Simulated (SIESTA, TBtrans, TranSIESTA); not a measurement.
# Transport through N2 in line between two Zr chains (relaxed at zero bias, lead layers held)

A study of how the conductance of N2 in line between two Zr chains (relaxed at zero bias, lead layers held) changes with the level of theory. The current runs along the third cell vector; the first and last atoms are layers of the leads.

Main program and level: SIESTA 5.4.2, TranSIESTA 5.4.2 and TBtrans 5.4.2; PBE, numerical atomic orbitals (DZP), PseudoDojo norm-conserving files converted to PSML; other levels are named step by step, in the first sound run; inputs show where later runs differ.

This is a report of a sequence of runs, with most program output left out.

### 1. Starting point

The cell holds 12 atoms: 10 Zr and 2 N. Its edges and angles: a = 9.000 Å, b = 9.000 Å, c = 28.152 Å, α = 90.0°, β = 90.0°, γ = 90.0°. Regions: left electrode layer, 3 atoms (3 Zr); scattering region, 6 atoms (4 Zr and 2 N); right electrode layer, 3 atoms (3 Zr). Vacuum lies along a and b. The structure's axis is c.

### 2. Relaxing the channel

Contact distances set the coupling to the leads, so they are relaxed before any transport step; the lead layers are held so that they stay copies of the electrode cell.

File RELAX.fdf:

```
SystemLabel RELAX
NumberOfAtoms 12
NumberOfSpecies 2
%block ChemicalSpeciesLabel
  1 40 Zr
  2 7 N
%endblock ChemicalSpeciesLabel
LatticeConstant 1.0 Ang
%block LatticeVectors
  9.000000 0.000000 0.000000
  0.000000 9.000000 0.000000
  0.000000 0.000000 28.152200
%endblock LatticeVectors
AtomicCoordinatesFormat Ang
%block AtomicCoordinatesAndAtomicSpecies
  4.500000 4.500000 1.300000 1
  4.500000 4.500000 3.900000 1
  4.500000 4.500000 6.500000 1
  4.500000 4.500000 9.100000 1
  4.500000 4.500000 11.700000 1
  4.500000 4.500000 13.506100 2
  4.500000 4.500000 14.646100 2
  4.500000 4.500000 16.452200 1
  4.500000 4.500000 19.052200 1
  4.500000 4.500000 21.652200 1
  4.500000 4.500000 24.252200 1
  4.500000 4.500000 26.852200 1
%endblock AtomicCoordinatesAndAtomicSpecies
XC.Functional GGA
XC.Authors PBE
PAO.BasisSize DZP
PAO.EnergyShift 0.01 Ry
PAO.SplitNorm 0.15
Mesh.Cutoff 300 Ry
ElectronicTemperature 800 K
Spin non-polarized
MaxSCFIterations 100
SCF.MustConverge false
SCF.DM.Tolerance 0.0002
SCF.H.Tolerance 0.002 eV
SCF.Mixer.Method Pulay
SCF.Mixer.Weight 0.1
SCF.Mixer.History 10
WriteMullikenPop 1
%block kgrid.MonkhorstPack
  1 0 0 0.0
  0 1 0 0.0
  0 0 4 0.0
%endblock kgrid.MonkhorstPack
MD.TypeOfRun Broyden
MD.Steps 40
MD.MaxForceTol 0.05 eV/Ang
MD.MaxDispl 0.15 Ang
Geometry.Must.Converge false
WriteForces true
WriteMDXmol true
%block Geometry.Constraints
  atom [1 -- 3]
  atom [10 -- 12]
%endblock Geometry.Constraints
```

Command:

```sh
> OMP_NUM_THREADS=1 mpirun -n 2 siesta RELAX.fdf > relax.out
```

The job ended after 6.3 min (2 MPI ranks of Arm Neoverse V2, shared host; peak memory 0.8 GiB).

Relaxation path:

```tsv
step	energy less that of the first step (eV)
1	0.0000
2	0.1487
3	-1.0450
4	-1.1148
5	-1.1637
6	-1.1569
7	-1.1048
8	-0.9714
9	-0.6609
10	-0.1507
11	-0.8618
12	-1.2252
13	-1.2249
14	-1.2253
```

The atoms that moved most (Å):

```tsv
atom	dx	dy	dz	length
Zr8	0.000	0.000	0.198	0.198
Zr5	0.000	0.000	-0.198	0.198
Zr4	0.000	0.000	-0.097	0.097
Zr9	0.000	0.000	0.097	0.097
N7	0.000	0.000	0.046	0.046
N6	0.000	0.000	-0.046	0.046
```

Final coordinates:

```xyz
12
Lattice="9.0000 0.0000 0.0000 0.0000 9.0000 0.0000 0.0000 0.0000 28.1522" Properties=species:S:1:pos:R:3
Zr    4.5000    4.5000    1.3000
Zr    4.5000    4.5000    3.9000
Zr    4.5000    4.5000    6.5000
Zr    4.5000    4.5000    9.0026
Zr    4.5000    4.5000   11.5017
N     4.5000    4.5000   13.4597
N     4.5000    4.5000   14.6926
Zr    4.5000    4.5000   16.6505
Zr    4.5000    4.5000   19.1496
Zr    4.5000    4.5000   21.6522
Zr    4.5000    4.5000   24.2522
Zr    4.5000    4.5000   26.8522
```

This step gave:

- free energy: -14289.8819 eV
- Fermi energy: -2.901 eV
- orbitals: 216
- largest force component on a free atom: 0.04421 eV/Å
- geometry steps: 15

The path lists 14 of the run's 15 geometries; the energy of the last one is missing from the table. From the first geometry to the last the energy changes by -1.23 eV.

### 3. One principal layer of the lead

This step: PBE, numerical atomic orbitals (DZP), PseudoDojo norm-conserving files converted to PSML; periodic bulk run (SIESTA 5.4.2).

System of this step: principal layer of the lead. The cell holds 3 atoms: 3 Zr. Its edges and angles: a = 9.000 Å, b = 9.000 Å, c = 7.800 Å, α = 90.0°, β = 90.0°, γ = 90.0°. Vacuum lies along a and b. The structure's axis is c.

The half-infinite leads enter through self-energies, which come from the Hamiltonian of one bulk principal layer. This run also gives the lead's Fermi level, to which the junction is matched.

File ELEC.fdf:

```
SystemLabel ELEC
NumberOfAtoms 3
NumberOfSpecies 2
%block ChemicalSpeciesLabel
  1 40 Zr
  2 7 N
%endblock ChemicalSpeciesLabel
LatticeConstant 1.0 Ang
%block LatticeVectors
  9.000000 0.000000 0.000000
  0.000000 9.000000 0.000000
  0.000000 0.000000 7.800000
%endblock LatticeVectors
AtomicCoordinatesFormat Ang
%block AtomicCoordinatesAndAtomicSpecies
  4.500000 4.500000 1.300000 1
  4.500000 4.500000 3.900000 1
  4.500000 4.500000 6.500000 1
%endblock AtomicCoordinatesAndAtomicSpecies
XC.Functional GGA
XC.Authors PBE
PAO.BasisSize DZP
PAO.EnergyShift 0.01 Ry
PAO.SplitNorm 0.15
Mesh.Cutoff 300 Ry
ElectronicTemperature 300 K
Spin non-polarized
MaxSCFIterations 200
SCF.MustConverge true
SCF.DM.Tolerance 0.0001
SCF.H.Tolerance 0.001 eV
SCF.Mixer.Method Pulay
SCF.Mixer.Weight 0.1
SCF.Mixer.History 10
WriteMullikenPop 1
%block kgrid.MonkhorstPack
  1 0 0 0.0
  0 1 0 0.0
  0 0 40 0.0
%endblock kgrid.MonkhorstPack
Diag.ParallelOverK true
TS.HS.Save true
```

Command:

```sh
> OMP_NUM_THREADS=1 mpirun -n 2 siesta ELEC.fdf > dzp.lead.out
```

Run time: 8 s. Hardware: 2 MPI ranks; peak memory 0.47 GiB.

This step gave:

| Item | Value |
| --- | --- |
| free energy | -4117.6596 eV |
| Fermi energy | -2.799 eV |
| orbitals | 57 |
| largest coupling past the next principal layer | 0 eV |

SIESTA lists orbital radii in bohr. The longest on the lead's atoms, 7.89 bohr, is 4.18 Å, so two such orbitals overlap up to 8.35 Å; the nearest atoms of layers two apart are 10.40 Å apart. The projectors of the pseudopotentials let the Hamiltonian reach a little farther than the overlap.

A principal layer may touch only the next one. The stored Hamiltonian has no element past the next layer.

### 4. The junction at zero bias, case PBE, DZP

This step: PBE, numerical atomic orbitals (DZP), PseudoDojo norm-conserving files converted to PSML; open system by non-equilibrium Green functions (TranSIESTA 5.4.2).

System of this step: N2 in line between two Zr chains as built, then relaxed. The cell holds 12 atoms: 10 Zr and 2 N. Its edges and angles: a = 9.000 Å, b = 9.000 Å, c = 28.152 Å, α = 90.0°, β = 90.0°, γ = 90.0°. Regions: left electrode layer, 3 atoms (3 Zr); scattering region, 6 atoms (4 Zr and 2 N); right electrode layer, 3 atoms (3 Zr). Vacuum lies along a and b. The structure's axis is c.

Now the junction itself. A periodic cycle gives a start, then the density is found from Green functions with open boundaries, summed on a complex contour that starts below the deepest valence shell.

File DEV.fdf:

```
SystemLabel DEV
NumberOfAtoms 12
NumberOfSpecies 2
%block ChemicalSpeciesLabel
  1 40 Zr
  2 7 N
%endblock ChemicalSpeciesLabel
LatticeConstant 1.0 Ang
%block LatticeVectors
  9.000000 0.000000 0.000000
  0.000000 9.000000 0.000000
  0.000000 0.000000 28.152200
%endblock LatticeVectors
AtomicCoordinatesFormat Ang
%block AtomicCoordinatesAndAtomicSpecies
  4.500000 4.500000 1.300000 1
  4.500000 4.500000 3.900000 1
  4.500000 4.500000 6.500000 1
  4.500000 4.500000 9.002557 1
  4.500000 4.500000 11.501747 1
  4.500000 4.500000 13.459658 2
  4.500000 4.500000 14.692558 2
  4.500000 4.500000 16.650475 1
  4.500000 4.500000 19.149603 1
  4.500000 4.500000 21.652200 1
  4.500000 4.500000 24.252200 1
  4.500000 4.500000 26.852200 1
%endblock AtomicCoordinatesAndAtomicSpecies
XC.Functional GGA
XC.Authors PBE
PAO.BasisSize DZP
PAO.EnergyShift 0.01 Ry
PAO.SplitNorm 0.15
Mesh.Cutoff 300 Ry
ElectronicTemperature 300 K
Spin non-polarized
MaxSCFIterations 200
SCF.MustConverge true
SCF.DM.Tolerance 0.002
SCF.H.Tolerance 0.03 eV
TS.SCF.DM.Tolerance 0.0001
TS.SCF.H.Tolerance 2.205e-04 Ry
SCF.Mixer.Method Pulay
SCF.Mixer.Weight 0.1
SCF.Mixer.History 10
WriteMullikenPop 1
%block kgrid.MonkhorstPack
  1 0 0 0.0
  0 1 0 0.0
  0 0 6 0.0
%endblock kgrid.MonkhorstPack
%block TS.Elecs
  Left
  Right
%endblock TS.Elecs
%block TS.Elec.Left
  HS ELEC.TSHS
  chemical-potential Left
  semi-inf-direction -A3
  electrode-position 1
  bulk true
  Eta 0.0001 eV
  Out-of-core true
  tbt.Out-of-core false
%endblock TS.Elec.Left
%block TS.Elec.Right
  HS ELEC.TSHS
  chemical-potential Right
  semi-inf-direction +A3
  electrode-position end -1
  bulk true
  Eta 0.0001 eV
  Out-of-core true
  tbt.Out-of-core false
%endblock TS.Elec.Right
%block TS.ChemPots
  Left
  Right
%endblock TS.ChemPots
%block TS.ChemPot.Left
  mu V/2
  contour.eq
    begin
      C-Left
      T-Left
    end
%endblock TS.ChemPot.Left
%block TS.Contour.C-Left
  part circle
  from -70.0 eV + V/2 to -10 kT + V/2
  points 40
  method g-legendre
%endblock TS.Contour.C-Left
%block TS.Contour.T-Left
  part tail
  from prev to inf
  points 10
  method g-fermi
%endblock TS.Contour.T-Left
%block TS.ChemPot.Right
  mu -V/2
  contour.eq
    begin
      C-Right
      T-Right
    end
%endblock TS.ChemPot.Right
%block TS.Contour.C-Right
  part circle
  from -70.0 eV - V/2 to -10 kT - V/2
  points 40
  method g-legendre
%endblock TS.Contour.C-Right
%block TS.Contour.T-Right
  part tail
  from prev to inf
  points 10
  method g-fermi
%endblock TS.Contour.T-Right
TS.Elecs.Neglect.Principal true
TS.Contours.Eq.Pole 2.5 eV
%block TS.Contours.nEq
  neq
%endblock TS.Contours.nEq
%block TS.Contour.nEq.neq
  part line
  from -|V|/2 - 5 kT to |V|/2 + 5 kT
  delta 0.02 eV
  method mid-rule
%endblock TS.Contour.nEq.neq
SaveElectrostaticPotential true
DM.UseSaveDM true
SolutionMethod transiesta
TS.Voltage 0 eV
TS.SCF.dQ.Converge false
TS.Contours.nEq.Eta 0.005 eV
```

Command:

```sh
> OMP_NUM_THREADS=1 mpirun -n 2 siesta DEV.fdf > dzp.scf0.out
```

It took 47 s on 2 MPI ranks; peak memory 0.78 GiB.

This step gave:

* orbitals: 216
* excess charge of the open region: 0.0319 e

The open region is not held to a fixed charge; it ends 0.032 electron over neutrality, which can shift levels.

### 5. Transmission at zero bias, case PBE, DZP

This step: PBE, numerical atomic orbitals (DZP), PseudoDojo norm-conserving files converted to PSML; open system by non-equilibrium Green functions (TBtrans 5.4.2).

T(E) comes from the Green function of the saved Hamiltonian with both leads attached, energy by energy.

File TBT.fdf:

```
TS.Voltage 0 eV
%block TBT.k
  1 0 0 0.0
  0 1 0 0.0
  0 0 1 0.0
%endblock TBT.k
%block TBT.Contour.line
  from -2.0125 eV to 2.0125 eV
  delta 0.025 eV
  method mid-rule
%endblock TBT.Contour.line
TBT.T.Bulk true
TBT.DOS.Gf true
TBT.T.Eig 3
TBT.Elecs.Eta 0.0001 eV
TBT.DOS.A true
TBT.Current.Orb true
%include DEV.fdf
```

Command:

```sh
> OMP_NUM_THREADS=1 mpirun -n 2 tbtrans TBT.fdf > dzp.tbt0.out
```

The job ended after 2.5 s (2 MPI ranks; peak memory 0.18 GiB).

This step gave:

```
transmission at the Fermi level : 2.067
open channels of the lead       : 5.927
conductance                     : 2.065 G₀
thermopower                     : 0.1522 μV/K
```

One spin. Table of transmission by energy, zero at the Fermi level:

energy (eV), transmission and a bar:
```
   -2.000       0.01 
   -1.800       0.01 
   -1.600       0.38 #####
   -1.400       1.96 ############################
   -1.200       1.87 ###########################
   -1.000       1.92 ############################
   -0.800       1.97 #############################
   -0.600       2.02 #############################
   -0.400       2.05 ##############################
   -0.200       2.07 ##############################
    0.000       2.07 ##############################
    0.200       2.04 ##############################
    0.400       1.99 #############################
    0.600       1.89 ###########################
    0.800       1.71 #########################
    1.000       1.45 #####################
    1.200       1.71 #########################
    1.225       2.05 ##############################
    1.400       0.05 #
    1.600       0.05 #
    1.800       0.05 #
    2.000       0.05 #
```

Mulliken DOS an atom, one spin over height of the atomic layer and energy from the Fermi level.

Ten even steps from '0' (0.01 states/eV) to '9' (3.41 states/eV), each cell a mean:
```
100001
510015
510015
310013
530035
340043
240042
150051
260062
470074
990099
110011
110011
120021
120021
220022
320023
320023
320023
210012
000000
000000
```
Columns: height of the atomic layer (Å) from 9.00 to 19.1 (not evenly spaced); rows upwards: energy from the Fermi level (eV) from -2 to 2.

One spin. Table of open channels of the lead by energy, zero at the Fermi level:

```tsv
energy (eV)	open channels of the lead
-2.000	1.000
-1.900	1.000
-1.800	1.000
-1.700	1.000
-1.600	2.99
-1.500	3.00
-1.400	3.00
-1.300	3.00
-1.200	3.00
-1.100	3.00
-1.000	4.00
-0.900	4.00
-0.800	4.00
-0.700	4.00
-0.600	4.00
-0.500	4.00
-0.400	4.00
-0.300	4.00
-0.200	4.00
-0.100	4.00
0.000	5.93
0.100	6.00
0.200	6.00
0.300	6.00
0.400	6.00
0.500	6.00
0.600	6.00
0.700	6.00
0.800	6.00
0.900	6.00
1.000	6.00
1.100	6.00
1.200	5.99
1.300	4.00
1.400	4.00
1.500	4.00
1.600	4.00
1.700	4.00
1.800	2.00
1.900	2.00
2.000	2.00
```

The density of states, device has structure finer than the step of the table below, so its rows give means over 0.1 eV, whole bins alone (the curve runs from -2 to 2 eV). Peaks (eV: height): 0.00: 26.6, 1.25: 10.1, 1.73: 8.37.

One spin; device region. The density of states, device by energy, zero at the Fermi level; means over each step:

```tsv
energy (eV)	density of states, device (states/eV)
-1.9	0.513
-1.8	0.683
-1.7	0.857
-1.6	2.52
-1.5	4.10
-1.4	4.04
-1.3	4.08
-1.2	4.12
-1.1	4.36
-1.0	4.04
-0.9	3.64
-0.8	3.38
-0.7	3.19
-0.6	3.04
-0.5	2.93
-0.4	2.85
-0.3	2.79
-0.2	2.75
-0.1	2.72
0.0	14.4
0.1	11.9
0.2	8.97
0.3	7.60
0.4	6.69
0.5	6.04
0.6	5.61
0.7	5.38
0.8	5.33
0.9	5.44
1.0	5.72
1.1	6.29
1.2	7.99
1.3	4.44
1.4	3.89
1.5	4.33
1.6	5.14
1.7	6.81
1.8	1.77
1.9	1.39
```

Table of eigenchannel transmission by energy, zero at the Fermi level:

```tsv
energy (eV)	channel 1	channel 2	channel 3
-2.000	0.00676	3.2e-10	3.2e-10
-1.800	0.00984	6.3e-8	6.3e-8
-1.600	0.183	0.183	0.0113
-1.400	0.977	0.977	0.00627
-1.200	0.935	0.935	1.6e-5
-1.000	0.940	0.940	0.0428
-0.800	0.961	0.961	0.0500
-0.600	0.981	0.981	0.0545
-0.400	0.994	0.994	0.0584
-0.200	1.000	1.000	0.0614
0.000	0.998	0.998	0.0632
0.200	0.987	0.987	0.0634
0.400	0.963	0.963	0.0618
0.600	0.913	0.913	0.0587
0.800	0.823	0.823	0.0547
1.000	0.697	0.697	0.0504
1.200	0.828	0.828	0.0462
1.400	0.0425	0.00954	3.0e-5
1.600	0.0394	0.0110	3.4e-5
1.800	0.0368	0.0134	1.2e-10
2.000	0.0347	0.0173	1.0e-12
```

The conductance is 2.06 G0. By hand: With G0 = 2e²/h = 77.48 µS, G = 2.06 × 77.48 µS = 160 µS, a resistance of 6.25 kΩ.

### 6. The junction at zero bias, case periodic cell

This step: PBE, numerical atomic orbitals (DZP), PseudoDojo norm-conserving files converted to PSML; periodic run of the junction (SIESTA 5.4.2).

Changed here: periodic cell. A periodic run needs no contour and no self-energies in its cycle; at zero bias it agrees with the open one where the leads screen well.

DEV.fdf, as its differences from that of step 4:

```diff
@@ -38,6 +38,4 @@
 SCF.MustConverge true
-SCF.DM.Tolerance 0.002
-SCF.H.Tolerance 0.03 eV
-TS.SCF.DM.Tolerance 0.0001
-TS.SCF.H.Tolerance 2.205e-04 Ry
+SCF.DM.Tolerance 0.0001
+SCF.H.Tolerance 0.001 eV
 SCF.Mixer.Method Pulay
@@ -132,5 +130,3 @@
 DM.UseSaveDM true
-SolutionMethod transiesta
-TS.Voltage 0 eV
-TS.SCF.dQ.Converge false
-TS.Contours.nEq.Eta 0.005 eV
+SolutionMethod diagon
+TS.HS.Save true
```

Command:

```sh
> OMP_NUM_THREADS=1 mpirun -n 2 siesta DEV.fdf > periodic.scf0.out
```

Run time: 38 s. Hardware: 2 MPI ranks; peak memory 0.81 GiB.

Counted from each run's Fermi level, the end layer's on-site energies lie 0.027 eV from those of the bulk electrode, a small step on average.

### 7. Transmission at zero bias, case periodic cell

This step: PBE, numerical atomic orbitals (DZP), PseudoDojo norm-conserving files converted to PSML; Hamiltonian of the periodic cell between leads' self-energies (TBtrans 5.4.2).

TBT.fdf, as its differences from that of step 5:

```diff
@@ -1,2 +1,3 @@
 TS.Voltage 0 eV
+TBT.HS DEV.TSHS
 %block TBT.k
```

Command:

```sh
> OMP_NUM_THREADS=1 mpirun -n 2 tbtrans TBT.fdf > periodic.tbt0.out
```

It took 2.4 s on 2 MPI ranks; peak memory 0.19 GiB.

One spin. Transmission against energy, zero at the Fermi level:

```tsv
energy (eV)	transmission
-2.000	0.00838
-1.900	0.00982
-1.800	0.0109
-1.700	0.0113
-1.600	0.685
-1.550	2.00
-1.500	1.96
-1.400	1.82
-1.300	1.76
-1.200	1.76
-1.100	1.80
-1.000	1.89
-0.900	1.93
-0.800	1.98
-0.700	2.01
-0.600	2.03
-0.500	2.05
-0.400	2.05
-0.325	2.06
-0.300	2.06
-0.200	2.05
-0.100	2.05
0.000	2.05
0.100	2.04
0.200	2.03
0.300	2.02
0.400	2.01
0.500	1.99
0.600	1.97
0.700	1.93
0.800	1.88
0.900	1.81
1.000	1.72
1.100	1.64
1.200	1.89
1.225	1.99
1.300	0.0522
1.400	0.0515
1.500	0.0509
1.600	0.0507
1.700	0.0508
1.800	0.0509
1.900	0.0518
2.000	0.0531
```

The conductance is 2.04 G0, 0.95 % under that of the case PBE, DZP.

### 8. Self-consistent junction, 0 V, case basis DZ

This step: PBE, numerical atomic orbitals (DZ), PseudoDojo norm-conserving files converted to PSML; open system by non-equilibrium Green functions (TranSIESTA 5.4.2).

Changed here: basis DZ. A smaller basis is cheaper as a rule and a larger one more complete; the conductance shows what that is worth. The electrode was run again at this level first.

DEV.fdf, as its differences from that of step 6:

```diff
@@ -30,3 +30,3 @@
 XC.Authors PBE
-PAO.BasisSize DZP
+PAO.BasisSize DZ
 PAO.EnergyShift 0.01 Ry
@@ -38,4 +38,6 @@
 SCF.MustConverge true
-SCF.DM.Tolerance 0.0001
-SCF.H.Tolerance 0.001 eV
+SCF.DM.Tolerance 0.002
+SCF.H.Tolerance 0.03 eV
+TS.SCF.DM.Tolerance 0.0001
+TS.SCF.H.Tolerance 2.205e-04 Ry
 SCF.Mixer.Method Pulay
@@ -130,3 +132,5 @@
 DM.UseSaveDM true
-SolutionMethod diagon
-TS.HS.Save true
+SolutionMethod transiesta
+TS.Voltage 0 eV
+TS.SCF.dQ.Converge false
+TS.Contours.nEq.Eta 0.005 eV
```

Command:

```sh
> OMP_NUM_THREADS=1 mpirun -n 2 siesta DEV.fdf > dz.scf0.out
```

The job ended after 50 s (2 MPI ranks; peak memory 0.71 GiB).

The open region is not held to a fixed charge; it ends 0.027 electron over neutrality, which is small.

(Continued in part 2 of 2.)

[Logs are printed without paths, hosts, clocks, repeated set-up lines and the standing remarks that a program may print on its own settings, such as how far it seeks lower states.]

[Hosts, paths, dates, database ids (printed as entryN), source tags and the programs' standing remarks are cut or masked in the printed files.]
